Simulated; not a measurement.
# Sensitivity of the G0W0 gap of SnH2C (chair-type functionalised monolayer)

Aim: change settings of a G0W0 run on SnH2C (chair-type functionalised monolayer) and see what moves.

Calculated with an electronic-structure code; G0W0 on PBE, plane waves, PAW; PAW set soft_1.

This is a report of a sequence of runs, with most program output left out.

In doubt: GW ran without a cut-off Coulomb interaction for the vacuum (step 4), so the values of those runs are not to be relied on.

## Step 1: Starting point

The cell holds 4 atoms: 1 C, 1 Sn and 2 H. Cell: a = 3.605 Å, b = 3.605 Å, c = 30.200 Å, α = 90.0°, β = 90.0°, γ = 120.0°. Vacuum lies along c.

As a file:

```cif
data_structure
_symmetry_space_group_name_H-M 'P 1'
_symmetry_Int_Tables_number 1
_cell_length_a 3.6052
_cell_length_b 3.6052
_cell_length_c 30.2000
_cell_angle_alpha 90.000
_cell_angle_beta 90.000
_cell_angle_gamma 120.000
_cell_volume 339.94
loop_
_atom_site_label
_atom_site_type_symbol
_atom_site_fract_x
_atom_site_fract_y
_atom_site_fract_z
_atom_site_occupancy
C1 C 0.33333 0.66667 0.52148 1
Sn2 Sn 0.66667 0.33333 0.49943 1
H3 H 0.33333 0.66667 0.55796 1
H4 H 0.66667 0.33333 0.44204 1
```

The structure was relaxed with PBE. The runs that relaxed it are not among those shown. The Coulomb interaction is cut off across the vacuum.

## Step 2: The base run: 3×3×1 mesh, 306 empty bands, screening to 54 eV, PAW set soft_1 files

Now the one-shot GW correction: screening in the RPA, then the self-energy of the levels asked for. This step takes PAW set soft_1 files.

The input, input.yaml:

```yaml
crystal:
  lattice:
    - [3.6052135561, 0.0, 0.0]
    - [-1.8026067781, 3.1222065257, 0.0]
    - [0.0, 0.0, 30.2]
  atoms:
    - { symbol: C, position: [0.3333333333, 0.6666666667, 0.5214790811] }
    - { symbol: Sn, position: [0.6666666667, 0.3333333333, 0.4994250545] }
    - { symbol: H, position: [0.3333333333, 0.6666666667, 0.5579564169] }
    - { symbol: H, position: [0.6666666667, 0.3333333333, 0.4420435831] }
  periodic: [true, true, false]
kpoints:
  mp_grid: { grid: [3, 3, 1] }
hamiltonian:
  xc: pbe
  pseudopotentials: { kind: paw, paw: { folder: soft_1 } }
scf:
  occupations: { method: fixed }
gw:
  n_empty_bands: 306
  ecut_chi: 54.0
  qp_bands: [v2, c2]
  qp_kpoints: band_edges
  screening: { model: contour_deformation }
```

Started as:

```sh
$ dft run input.yaml --threads 4 --pin off --max-ram 17510MiB --backend cpu --events-out ev --progress --plain --runs-dir out
```

Wall time 29 s (4 threads of Arm Neoverse V1, shared host); peak memory 2 GiB.

This step gave:

```
bands summed                                 : 316
plane waves in the screening matrix          : 301
q-points in the mesh                         : 9
G0W0 gap on the mesh                         : 3.014 eV
k of the valence top                         : 0, 0, 0
k of the conduction bottom                   : 0, 0, 0
starting gap on the mesh                     : 2.102 eV
Z at the valence top                         : 0.7119
Z at the conduction bottom                   : 0.7450
least direct G0W0 gap on the computed points : 3.014 eV
```

The gap on the mesh goes from 2.10 eV to 3.01 eV, a correction of +0.91 eV. Between the two edge states, bare exchange in place of the xc potential would open the gap by 6.81 eV, and correlation takes back 5.90 eV.

## Step 3: Variant: taller cell

The cell differs from the one that the last finished run ended in (c 30.200 → 42.200 Å).

input.yaml, the sections that differ from step 2:

```yaml
crystal:
  lattice:
    - [3.6052135561, 0.0, 0.0]
    - [-1.8026067781, 3.1222065257, 0.0]
    - [0.0, 0.0, 42.2]
  atoms:
    - { symbol: C, position: [0.3333333333, 0.6666666667, 0.5153712856] }
    - { symbol: Sn, position: [0.6666666667, 0.3333333333, 0.4995885461] }
    - { symbol: H, position: [0.3333333333, 0.6666666667, 0.5414759192] }
    - { symbol: H, position: [0.6666666667, 0.3333333333, 0.4585240808] }
  periodic: [true, true, false]
gw:
  n_empty_bands: 428
  ecut_chi: 54.0
  qp_bands: [v2, c2]
  qp_kpoints: band_edges
  screening: { model: contour_deformation }
# kpoints, hamiltonian, scf: as in step 2
```

Elapsed: 69 s, on 4 threads; peak memory 3.4 GiB.

The G0W0 gap on the mesh is 3.013 eV.

Against the base:

```tsv
setting	base	variant
empty bands	306	428
cell height (Å)	30.2	42.2
```

```tsv
quantity	variant	base
starting gap on the mesh	2.102	2.102
G0W0 gap on the mesh	3.013	3.014
least direct G0W0 gap on the computed points	3.013	3.014
Z at the valence top	0.712	0.712
Z at the conduction bottom	0.745	0.745
```

## Step 4: Variant: repeated sheets, Coulomb interaction not cut

The cell differs from the one that the last finished run ended in (c 42.200 → 27.500 Å).

input.yaml, the sections that differ from step 3:

```yaml
crystal:
  lattice:
    - [3.6052135561, 0.0, 0.0]
    - [-1.8026067781, 3.1222065257, 0.0]
    - [0.0, 0.0, 27.5]
  atoms:
    - { symbol: C, position: [0.3333333333, 0.6666666667, 0.5235879364] }
    - { symbol: Sn, position: [0.6666666667, 0.3333333333, 0.4993686053] }
    - { symbol: H, position: [0.3333333333, 0.6666666667, 0.5636466833] }
    - { symbol: H, position: [0.6666666667, 0.3333333333, 0.4363533167] }
  periodic: [true, true, true]
gw:
  n_empty_bands: 278
  ecut_chi: 54.0
  qp_bands: [v2, c2]
  qp_kpoints: band_edges
  screening: { model: contour_deformation }
# kpoints, hamiltonian, scf: as in step 3
```

Run time: 19 s. Hardware: 4 threads; peak memory 1.7 GiB; 71 s of CPU time.

Against the base:

```tsv
setting	base	variant
empty bands	306	278
cell height (Å)	30.2	27.5
Coulomb cut-off	across the vacuum	none
```

```tsv
quantity	variant	base
starting gap on the mesh	2.114	2.102
G0W0 gap on the mesh	2.984	3.014
least direct G0W0 gap on the computed points	2.984	3.014
Z at the valence top	0.711	0.712
Z at the conduction bottom	0.742	0.745
```

## Step 5: Results

```
base                                         : 3.01 eV, 29 s
taller cell                                  : 3.01 eV, 69 s
repeated sheets, Coulomb interaction not cut : 2.98 eV, 19 s
```

In words: Taller cell: the gap moves by −0.0002 eV and the time by a factor of 2.4. The variant differs from the base in empty bands and cell height together, so the change can't be laid to one of them. Repeated sheets, Coulomb interaction not cut: the gap moves by −0.03 eV; such settings are too crude to quote. The variant differs from the base in empty bands, cell height and Coulomb cut-off together, so the change can't be laid to one of them. All runs here use a coarse mesh and modest cutoffs; they test settings and are not final values. Mesh or cutoff lie under what a gap needs, so these runs test behaviour and cost; their gaps are not to be quoted. The mesh in the plane is coarse for a sheet; gap and any exciton binding can still move on denser ones. The many-body steps are scalar-relativistic: spin-orbit coupling is not in them.

[Paths, hosts, dates, memory and timing lines, banners, echoed tables and standing remarks are left out of the program output.]

[Logs are printed without paths, hosts, clocks, repeated set-up lines and the standing remarks that a program may print on its own settings, such as how far it seeks lower states.]

[Runs of the session that timed out or met a known fault of the program may be left out.]

[Cells called generated may have been cut or substituted from an entry of the Crystallography Open Database or the Materials Project.]

[Hosts, paths, dates, database ids (printed as entryN), source tags and the programs' standing remarks are cut or masked in the printed files.]
